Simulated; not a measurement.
## From PBE to G0W0: MoSSe/MoSSe (bilayer of trigonal-prismatic sheets)

Wanted: the gap of MoSSe/MoSSe (bilayer of trigonal-prismatic sheets) with a many-body correction, and the time that it takes.

Calculated with an electronic-structure code; PBE, then G0W0 on it, plane waves, PAW.

### 1. The structure

The cell holds 6 atoms: 2 Mo, 2 S and 2 Se. Its edges and angles: a = 3.217 Å, b = 3.217 Å, c = 42.000 Å, α = 90.0°, β = 90.0°, γ = 120.0°. Regions: layer 1 (MoSSe), 3 atoms (1 Mo, 1 S and 1 Se); layer 2 (MoSSe), 3 atoms (1 Mo, 1 S and 1 Se). Vacuum lies along c.

The structure was relaxed with PBE-D3(BJ). The runs that relaxed it are not among those shown. The Coulomb interaction is cut off across the vacuum.

### 2. The PBE band structure

Levels along a band path and on the mesh show where this functional puts the band edges.

This step: DFT, PBE, plane waves, PAW; PAW set soft_1.

Input file input.yaml:

```yaml
crystal:
  lattice:
    - [3.2167932101, 0.0, 0.0]
    - [-1.6083966051, 2.7858246387, 0.0]
    - [0.0, 0.0, 42.0]
  atoms:
    - { symbol: Mo, position: [0.3333333333, 0.6666666667, 0.4289612056] }
    - { symbol: S, position: [0.6666666667, 0.3333333333, 0.4653944444] }
    - { symbol: Se, position: [0.6666666667, 0.3333333333, 0.3882719404] }
    - { symbol: Mo, position: [0.6666666667, 0.3333333333, 0.5752284647] }
    - { symbol: S, position: [0.0, 0.0, 0.6117280596] }
    - { symbol: Se, position: [0.0, 0.0, 0.5345905573] }
  periodic: [true, true, false]
kpoints:
  mp_grid: { grid: [9, 9, 1] }
  band_path:
    path:
      - [0, 0, 0]
      - [0.5, 0, 0]
      - [0.3333333333333, 0.3333333333333, 0]
      - [0, 0, 0]
    npoints: 10
hamiltonian:
  xc: pbe
  pseudopotentials: { kind: paw, paw: { folder: soft_1 } }
scf:
  occupations: { method: fermi_dirac, width: 0.02 }
  n_extra_bands: 6
output:
  eigenvalues: true
  write_density: true
  write_potential: true
  elf: true
  volumetric_format: npy
```

The run is started by

```
$ dft run input.yaml --threads 4 --pin off --max-ram 17510MiB --backend cpu --events-out ev --progress --plain --runs-dir out
```

Numbers of over 12 decimals in the logs are rounded to 6 here.

The log of the run:

```text
scf.n_extra_bands = 6 over 36 filled bands (N_el = 72.0): the run solves 42 bands
Engine: dft, x86_64-unknown-linux-gnu
Pseudopotentials: kind: paw
Pseudopotential: Mo, paw, valence charge 14, recommended cutoff 420 eV (normal), soft_1/Mo.paw
Pseudopotential: S, paw, valence charge 6, recommended cutoff 420 eV (normal), soft_1/S.paw
Pseudopotential: Se, paw, valence charge 16, recommended cutoff 420 eV (normal), soft_1/Se.paw
Functional definition: PBE
  parameter kappa = 0.804
  parameter beta = 0.066725
  exchange = pbe_x(kappa = kappa, mu = beta*pi^2/3)
  correlation = pbe_c(beta = beta)
Crystal: 6 atoms, lattice volume = 376.380 Å³
Basis set: ecut = 420 eV, 7473 PW (Γ)
Bands: 42, of which v1, the nominal top of the filled ones, is band 36 counted from 1 (35 counted from 0)
Symmetry: 6 space group operations
Space group: P3m1 (ITA 156), of the structure as read, at distance tolerance 7.2e-5 Å
k-points: 12 of 81 (time reversal used)
Non-local potential: Mo, projectors of the file, l = 0: 3, l = 1: 2, l = 2: 2, l = 3: 1
Non-local potential: S, projectors of the file, l = 0: 2, l = 1: 2, l = 2: 1
Non-local potential: Se, projectors of the file, l = 0: 2, l = 1: 2, l = 2: 3, l = 3: 1
PAW form: soft (Blöchl's): semilocal exchange-correlation on the pseudo side does not see the compensation charge
PAW one-centre angular grid: Mo, 590 points (default); XC on 64 Gauss nodes
PAW one-centre angular grid: S, 110 points (default); XC on 64 Gauss nodes
PAW one-centre angular grid: Se, 590 points (default); XC on 64 Gauss nodes
Initial density: superposition of atomic densities (neutral atoms: chi_scale 0, normalization atom)
Initial wavefunctions: pseudopotential atomic-orbital guess
Functional: x = pbe(κ = 0.804, μ = 0.219515), c = pbe(β = 0.066725)
SCF iter   1: F=—  HF=-22661.407346 eV  |F-HF|=—  |Δ(HF+E_count)|=         —  Δρ=4.30e-2  dr2=1.08e1  ethr=3.10e-3  ⟨swp⟩=17.1  Hψ=3373  notcnv=0
preconditioner: auto → Resta (q_TF=auto, 2.071 Å⁻¹)  ε∞=2.9  [insulator: Δε(μ)=1.200 eV  Ē_g=8.351 eV  σ=0.020 eV  W_gap=1.00  n_scr=26 (ndim 8)  ℏωp=11.5 eV  f_vac=0.688  D(μ)=0.00/eV (n_scr^D=0)  ε∞_Penn≈2.9  vacuum switching on, ρ_ref=5.1e-3 e/Å³]
SCF iter   2: F=—  HF=-22660.071618 eV  |F-HF|=—  |Δ(HF+E_count)|=    1.34e0  Δρ=2.63e-2  dr2=8.63e0  ethr=3.10e-3  ⟨swp⟩=4.8  Hψ=1426  notcnv=0  defer=18
preconditioner: auto → LDOS  [insulator: Δε(μ)=0.079 eV  Ē_g=7.278 eV  σ=0.020 eV  W_gap=0.53  n_scr=26 (ndim 8)  ℏωp=11.5 eV  f_vac=0.689  D(μ)=0.81/eV (n_scr^D=8)  ε∞_Penn≈3.5  β→1.0]
SCF iter   3: F=—  HF=-22659.269830 eV  |F-HF|=—  |Δ(HF+E_count)|=   8.02e-1  Δρ=1.16e-2  dr2=2.11e0  ethr=3.10e-3  ⟨swp⟩=4.8  Hψ=1098  notcnv=0  defer=16
SCF iter   4: F=—  HF=-22659.086731 eV  |F-HF|=—  |Δ(HF+E_count)|=   1.83e-1  Δρ=5.89e-3  dr2=1.10e0  ethr=2.93e-3  ⟨swp⟩=3.8  Hψ=942  notcnv=0  defer=19
SCF iter   5: F=—  HF=-22659.000810 eV  |F-HF|=—  |Δ(HF+E_count)|=   8.59e-2  Δρ=3.15e-3  dr2=1.94e-1  ethr=1.53e-3  ⟨swp⟩=4.3  Hψ=1096  notcnv=0  defer=17
SCF iter   6: F=—  HF=-22658.990304 eV  |F-HF|=—  |Δ(HF+E_count)|=   1.05e-2  Δρ=1.67e-3  dr2=6.87e-2  ethr=2.70e-4  ⟨swp⟩=3.8  Hψ=819  notcnv=0  defer=17
SCF iter   7: F=—  HF=-22658.985103 eV  |F-HF|=—  |Δ(HF+E_count)|=   5.20e-3  Δρ=4.59e-4  dr2=3.64e-3  ethr=9.54e-5  ⟨swp⟩=3.6  Hψ=745  notcnv=0  defer=17
SCF iter   8: F=—  HF=-22658.985137 eV  |F-HF|=—  |Δ(HF+E_count)|=   3.39e-5  Δρ=3.18e-4  dr2=4.93e-4  ethr=5.05e-6  ⟨swp⟩=3.3  Hψ=1042  notcnv=0  defer=18
SCF iter   9: F=—  HF=-22658.985125 eV  |F-HF|=—  |Δ(HF+E_count)|=   1.26e-5  Δρ=1.65e-4  dr2=9.57e-5  ethr=6.84e-7  ⟨swp⟩=3.0  Hψ=1004  notcnv=0  defer=17
SCF iter  10: F=—  HF=-22658.985139 eV  |F-HF|=—  |Δ(HF+E_count)|=   1.47e-5  Δρ=6.53e-5  dr2=6.25e-6  ethr=1.33e-7  ⟨swp⟩=3.2  Hψ=871  notcnv=0  defer=17
SCF iter  11: F=—  HF=-22658.985149 eV  |F-HF|=—  |Δ(HF+E_count)|=   9.53e-6  Δρ=2.19e-5  dr2=8.59e-7  ethr=8.68e-9  ⟨swp⟩=3.2  Hψ=1074  notcnv=0  defer=17
SCF iter  12: F=-22658.985150 eV  HF=-22658.985150 eV  |F-HF|=8.94e-9  |Δ(HF+E_count)|=   1.35e-6  Δρ=5.45e-6  dr2=9.55e-8  ethr=1.39e-10  ⟨swp⟩=16.2  Hψ=2584  notcnv=0
SCF 1 converged in 12 iterations: F = -22658.985150 eV  dr2 = 9.55e-8
  greatest PAW one-centre occupation: 1.000 electrons in one spin orbital (limit 2), on the Se atom at site 5 (counted from 0), in its partial waves of l = 2
NSCF: frozen V_eff on 31 k-points
WARN: The output density's exchange-correlation potential varies sharply where the density is thin. Do not read a vacuum level from v_tot or v_xc, or from such a field of the output density. On a cell that repeats whose density bears no net charge and no dipole along the vacuum's axis use v_es (v_loc + v_h of the components); under efield.dipole_correction with no amplitude use v_es + v_field, which holds any externa [...]
SCF converged after 12 iterations
Free energy (F): -22658.985150 eV
Harris-Foulkes:  -22658.985150 eV  (|F-HF|=8.94e-9)
Internal energy: -22658.985150 eV  (E = F + TS)
E sigma→0 (E₀):  -22658.985150 eV
Fermi energy:    -4.676276 eV
--- Per-component energies (eV) ---
  E_band       = -2194.630267
  E_kinetic    = 1279.764532
  E_local      = -357126.438764  (includes V_loc(G=0)·N_el)
  E_nonlocal   = -343.165534
  E_hartree    = 177748.526330
  E_xc         = -702.129207
  E_vxc        = -787.924703  (∫ρ·V_xc dr)
  E_paw        = -11900.368300  (= ΣΔE_a)
  E_vpaw       = -713.947876  (= ΣTr[D̂ρ^β])
  E_aug_tail   = -0.000646  (compensation charges beyond the density's cutoff)
  E_ewald      = 168384.826440
  E_smearing   = -0.000000  (= −TS)
  E_closure    = -0.000000  (closes the sum)
  Σ components = -22658.985150   (vs F -22658.985150, Δ=0.00e0)
--- Band table (eV; the first three rows and the last of 12) ---
  k-point 0: bands = [... 32 lower, -6.5015, -6.5015, -5.7377, -5.1020, -3.0579, -3.0579, -2.6850, -2.6850, ... 2 higher]
  k-point 1: bands = [... 32 lower, -6.7284, -6.5185, -5.7251, -5.3536, -3.3652, -3.1605, -3.0253, -2.7169, ... 2 higher]
  k-point 2: bands = [... 32 lower, -6.8355, -6.7559, -6.2750, -5.8954, -3.9519, -3.4415, -3.4105, -2.8654, ... 2 higher]
  k-point 11: bands = [... 32 lower, -7.8901, -7.5416, -5.8966, -5.3525, -4.2356, -3.6769, -3.1490, -2.5798, ... 2 higher]
```

The job ended after 15 s (4 threads of Intel Xeon Platinum 8375C at 2.90GHz (Ice Lake), shared host; peak memory 0.88 GiB).

In the SCF lines HF is the Harris–Foulkes energy and dr2 the Hartree energy of the density residual, in eV; the loop may stop once dr2 is under the threshold and the program's other checks hold. Hψ counts applications of the Hamiltonian.

This step gave:

* filled bands: 36
* gap: 0.8664 eV
* valence top at: Γ
* conduction bottom at: K
* least direct gap: 1.117 eV
* cell height: 42 Å
* thickness between outer atoms: 9.385 Å
* ionisation potential (top face): 5.757 eV
* electron affinity (top face): 4.891 eV

Over mesh and path the gap is 0.866 eV, from k = Γ to k = (0.333, 0.333, 0.000). The least direct gap found is 1.117 eV, at k = (0.333, 0.333, 0.000). The program's warnings for this run: xc potential rough in thin density.

The electronic bands at the labelled points (eV, zero at the top of the highest nominally filled band):

| point | band 33 | band 34 | band 35 | band 36 | band 37 | band 38 | band 39 | band 40 |
| --- | --- | --- | --- | --- | --- | --- | --- | --- |
| Γ | -1.40 | -1.40 | -0.64 | 0.00 | 2.04 | 2.04 | 2.42 | 2.42 |
| halfway | -1.76 | -1.64 | -1.34 | -0.93 | 1.12 | 1.56 | 1.70 | 2.14 |
| M | -1.51 | -1.45 | -0.94 | -0.88 | 1.38 | 1.79 | 1.94 | 2.30 |
| halfway | -2.53 | -2.19 | -1.03 | -0.48 | 1.25 | 1.80 | 2.08 | 2.44 |
| K | -2.79 | -2.44 | -0.79 | -0.25 | 0.87 | 1.43 | 1.95 | 2.52 |
| halfway | -1.94 | -1.45 | -1.38 | -0.85 | 0.90 | 1.41 | 1.59 | 1.99 |
| Γ | -1.40 | -1.40 | -0.64 | 0.00 | 2.04 | 2.04 | 2.42 | 2.42 |

ELF in the ca plane at fractional y = 0.333, with atoms of S and Se and Mo within 0.2 Å of it. It is the smooth field of the valence electrons, not physical close to the nuclei.

Ten even steps from '0' (0.00) to '9' (0.92), each cell a mean:
```
00000000012578887763126888872024554245424553
00000000025899844664237735995001232477752221
00000000136899721564247402996100122674762110
00000000025799854763237745994001232477742221
00000000002478877752225888861024564235424554
00000000000123455422322454310267776422247777
00000000000000122212431121000378777532357888
00000000000124556522222455420257776422246777
```
Columns run along c (16.0 Å, from fractional 0.26 to 0.64 of the cell), rows up along a (3.2 Å). Atoms in or near the plane, at fractional coordinates: S at (0.47, 0.67), Se at (0.39, 0.67), Mo at (0.58, 0.67).

Valence density in the ca plane at fractional y = 0.333, with atoms of S and Se and Mo within 0.2 Å of it. It is the smooth field of the valence electrons, not physical close to the nuclei.

Ten steps, logarithmic in the rise over the least value, from '0' (0 e/Å³) to '9' (33 e/Å³), each cell a mean:
```
00000000000001233211112222210000111234321110
00000000000012477421112322310000011356531100
00000000000012699521112212320000011466642100
00000000000002477321112322210000011356531100
00000000000001222211111222110001111233321110
00000000000000011111221111000001121111111111
00000000000000001112221100000011221111111211
00000000000000111111211111000001111111111111
```
Columns run along c (16.0 Å, from fractional 0.26 to 0.64 of the cell), rows up along a (3.2 Å). Atoms in or near the plane, at fractional coordinates: S at (0.47, 0.67), Se at (0.39, 0.67), Mo at (0.58, 0.67).

### 3. One-shot GW

G0W0 replaces the xc potential by a self-energy built once from the orbitals of the start. Levels are corrected in the window of bands that the input names, at points of the mesh.

This step: G0W0 on PBE, plane waves, PAW; PAW set soft_1.

input.yaml, the sections that differ from step 2:

```yaml
kpoints:
  mp_grid: { grid: [6, 6, 1] }
scf:
  occupations: { method: fixed }
  convergence: { dr2_threshold: 1.0e-10 }
gw:
  n_empty_bands: 555
  ecut_chi: 75.0
  qp_bands: [v2, c2]
  qp_kpoints: band_edges
  screening: { model: contour_deformation }
# crystal, hamiltonian: as in step 2
# output: removed
```

The log of the run:

```text
[...]
Crystal: 6 atoms, lattice volume = 376.380 Å³
Basis set: ecut = 420 eV, 7473 PW (Γ)
Bands: 44, of which v1, the nominal top of the filled ones, is band 36 counted from 1 (35 counted from 0)
Symmetry: 6 space group operations
[...]
k-points: 7 of 36 (time reversal used)
[...]
SCF iter   1: F=—  HF=-22661.403628 eV  |F-HF|=—  |Δ(HF+E_count)|=         —  Δρ=4.30e-2  dr2=1.08e1  ethr=3.10e-3  ⟨swp⟩=7.1  Hψ=1510  notcnv=0  defer=37
[...]
SCF iter  17: F=-22658.984704 eV  HF=-22658.984704 eV  |F-HF|=1.75e-10  |Δ(HF+E_count)|=  7.28e-11  Δρ=5.63e-8  dr2=7.06e-11  ethr=1.00e-12  ⟨swp⟩=2.7  Hψ=609  notcnv=0
SCF 1 converged in 17 iterations: F = -22658.984704 eV  dr2 = 7.06e-11
[...]
NSCF: frozen V_eff on 7 k-points
G₀W₀ screening: q 1/7
[... further progress lines ...]
SCF converged after 17 iterations
Free energy (F): -22658.984704 eV
[...]
Internal energy: -22658.984704 eV  (E = F + TS)
E sigma→0 (E₀):  -22658.984704 eV
Fermi energy:    -5.102030 eV
[...]
--- Band table (eV; the first three rows and the last of 7) ---
  k-point 0: bands = [... 32 lower, -6.5011, -6.5011, -5.7376, -5.1020, -3.0572, -3.0572, -2.6830, -2.6830, ... 4 higher]
  k-point 1: bands = [... 32 lower, -6.8749, -6.5913, -5.9230, -5.6164, -3.7376, -3.3166, -3.2201, -2.8671, ... 4 higher]
  k-point 2: bands = [... 32 lower, -6.9487, -6.7052, -6.3949, -6.2799, -3.8294, -3.7196, -3.2188, -3.1541, ... 4 higher]
  k-point 6: bands = [... 32 lower, -7.8895, -7.5413, -5.8945, -5.3511, -4.2351, -3.6768, -3.1480, -2.5794, ... 4 higher]
--- G₀W₀: contour deformation, 7 samples at zero and on the imaginary axis and 1 off it, 36 q-points, 555 empty bands' worth ---
  eigenvalues of the whole cell's RPA ε∞ on this k-mesh (on a slab, of 1 + 4πα/V) = 1.2520, 5.5740, 5.5740; static W/v taken at q = 0 is 0.340290
  gw.qp_kpoints: band_edges: 7 of 7 stored k-points solved, in 1 pass; an edge of the gap read off the rows below is read off those points alone
    ik  band        ε_KS         Σx   Σc(E_QP)       V_xc       Z   E_QP_lin       E_QP  E_QP is
     0    35     -5.7376   -18.3632     1.2186   -17.0889  0.7225    -5.7933    -5.7933  root
     0    36     -5.1020   -19.2814     0.7322   -18.6149  0.7269    -5.0364    -5.0363  root
     0    37     -3.0572   -13.8606    -4.0067   -18.4731  0.7221    -2.4401    -2.4515  root
     0    38     -3.0572   -13.8606    -4.0067   -18.4731  0.7221    -2.4401    -2.4515  root
     1    35     -5.9230   -18.6806     1.4294   -17.1658  0.7287    -6.0085    -6.0082  root
     1    36     -5.6164   -19.1563     1.0992   -18.0901  0.7183    -5.5833    -5.5833  root
     1    37     -3.7376   -13.4398    -3.7404   -17.7125  0.7306    -3.1968    -3.2053  root
     1    38     -3.3166   -14.0018    -4.0266   -18.6318  0.7294    -2.7027    -2.7131  root
     2    35     -6.3949   -19.2666     1.8035   -17.3532  0.7244    -6.5051    -6.5048  root
     2    36     -6.2799   -18.6555     1.4249   -17.1978  0.7119    -6.3126    -6.3126  root
     2    37     -3.8294   -14.2095    -3.9954   -18.7939  0.7211    -3.2296    -3.2404  root
     2    38     -3.7196   -15.3651    -4.0065   -20.0279  0.7154    -3.0497    -3.0633  root
     3    35     -6.0415   -18.5095     1.7996   -16.5180  0.7341    -6.2343    -6.2334  root
     3    36     -5.9853   -17.9044     1.3454   -16.4304  0.7264    -6.1145    -6.1140  root
     3    37     -3.7182   -16.6209    -4.3796   -21.7684  0.7067    -2.9298    -2.9502  root
     3    38     -3.3144   -15.4652    -4.5724   -20.7108  0.7026    -2.6191    -2.6411  root
     4    35     -6.4767   -19.0878     1.6666   -17.3446  0.7219    -6.5535    -6.5533  root
     4    36     -5.9499   -19.3836     1.4609   -17.9132  0.7162    -5.9595    -5.9595  root
     4    37     -4.2005   -13.6736    -3.5917   -17.7929  0.7323    -3.6660    -3.6730  root
     4    38     -3.6900   -14.2411    -3.8662   -18.6953  0.7266    -3.0925    -3.1020  root
     5    35     -6.2779   -19.0847     1.0399   -18.0783  0.7226    -6.2445    -6.2445  root
     5    36     -5.7420   -19.0048     1.0307   -18.0031  0.7217    -5.7130    -5.7130  root
     5    37     -3.8656   -15.1185    -3.8989   -19.6389  0.7178    -3.2321    -3.2441  root
     5    38     -3.3276   -15.6759    -4.3077   -20.6673  0.7077    -2.6279    -2.6440  root
     6    35     -5.8945   -19.1296     0.5436   -18.6990  0.7231    -5.7818    -5.7816  root
     6    36     -5.3511   -19.0929     0.5454   -18.6564  0.7227    -5.2424    -5.2421  root
     6    37     -4.2351   -16.0346    -3.7493   -20.4572  0.7177    -3.5491    -3.5618  root
     6    38     -3.6768   -16.0256    -3.7650   -20.4692  0.7170    -2.9858    -2.9983  root
```

Elapsed: 7.8 min, on 4 threads; peak memory 6.9 GiB.

This step gave:

| Item | Value |
| --- | --- |
| bands summed | 591 |
| plane waves in the screening matrix | 539 |
| q-points in the mesh | 36 |
| G0W0 gap over the corrected points | 1.363 eV |
| k of the valence top | 0, 0, 0 |
| k of the conduction bottom | 0.1667, 0.1667, 0 |
| starting gap on the mesh | 0.8669 eV |
| Z at the valence top | 0.7269 |
| Z at the conduction bottom | 0.7323 |
| least direct G0W0 gap over the corrected points | 1.680 eV |

Over all 7 irreducible mesh points the G0W0 gap is 1.363 eV, from k = Γ to k = (0.167, 0.167, 0.000). The PBE gap of this run on the mesh is 0.867 eV. Other states bound it: the two that bound the G0W0 gap lie 0.902 eV apart in PBE, so state for state the correction is 1.363 − 0.902 = +0.461 eV, while gap against gap it is 1.363 − 0.867 = +0.496 eV. The start of this run differs from the step before in mesh (9×9×1 and 6×6×1). The program's warnings for this run: metallic iterate.

Labels follow the order of the start: v1 is the top filled band, c1 the lowest empty one; levels that stay degenerate share a row, the window can cut a multiplet, doubted levels are not marked in this list, bands outside the window were not corrected, and the list may be a part of the corrected levels. The levels before and after the correction (eV, zero at the valence-band top of each column):

|  | conduction bottom | valence top |
| --- | --- | --- |
| Kohn-Sham | 0.87 | 0.00 |
| G0W0 | 1.36 | 0.00 |

|  | level | occupation | energy (eV) |
| --- | --- | --- | --- |
| Kohn-Sham | Γ v2 | 2 | -0.636 |
| Kohn-Sham | Γ v1 | 2 | 0.000 |
| Kohn-Sham | Γ c1-c2 | 0 | 2.045 |
| Kohn-Sham | (0.167 0.167 0) v2 | 2 | -1.375 |
| Kohn-Sham | (0.167 0.167 0) v1 | 2 | -0.848 |
| Kohn-Sham | (0.167 0.167 0) c1 | 0 | 0.902 |
| Kohn-Sham | (0.167 0.167 0) c2 | 0 | 1.412 |
| G0W0 | Γ v2 | 2 | -0.757 |
| G0W0 | Γ v1 | 2 | 0.000 |
| G0W0 | Γ c1-c2 | 0 | 2.585 |
| G0W0 | (0.167 0.167 0) v2 | 2 | -1.517 |
| G0W0 | (0.167 0.167 0) v1 | 2 | -0.923 |
| G0W0 | (0.167 0.167 0) c1 | 0 | 1.363 |
| G0W0 | (0.167 0.167 0) c2 | 0 | 1.934 |

The parts of the quasiparticle energy for the two states that bound the G0W0 gap, in eV on the run's own scale (QP = start + Σx + Σc − Vxc, with Σc at the quasiparticle energy):

| edge | k | band | start | Σx | Σc | Vxc | Z | QP |
| --- | --- | --- | --- | --- | --- | --- | --- | --- |
| valence top | Γ | 36 | −5.102 | −19.281 | 0.732 | −18.615 | 0.727 | −5.036 |
| conduction bottom | (0.167, 0.167, 0.000) | 37 | −4.200 | −13.674 | −3.592 | −17.793 | 0.732 | −3.673 |

[end of part 1 of 2]

[Paths, hosts, dates, memory and timing lines, banners, echoed tables and standing remarks are left out of the program output.]

[Logs are printed without paths, hosts, clocks, repeated set-up lines and the standing remarks that a program may print on its own settings, such as how far it seeks lower states.]

[Runs of the session that timed out or met a known fault of the program may be left out.]

[Cells called generated may have been cut or substituted from an entry of the Crystallography Open Database or the Materials Project.]

[Hosts, paths, dates, database ids (printed as entryN), source tags and the programs' standing remarks are cut or masked in the printed files.]
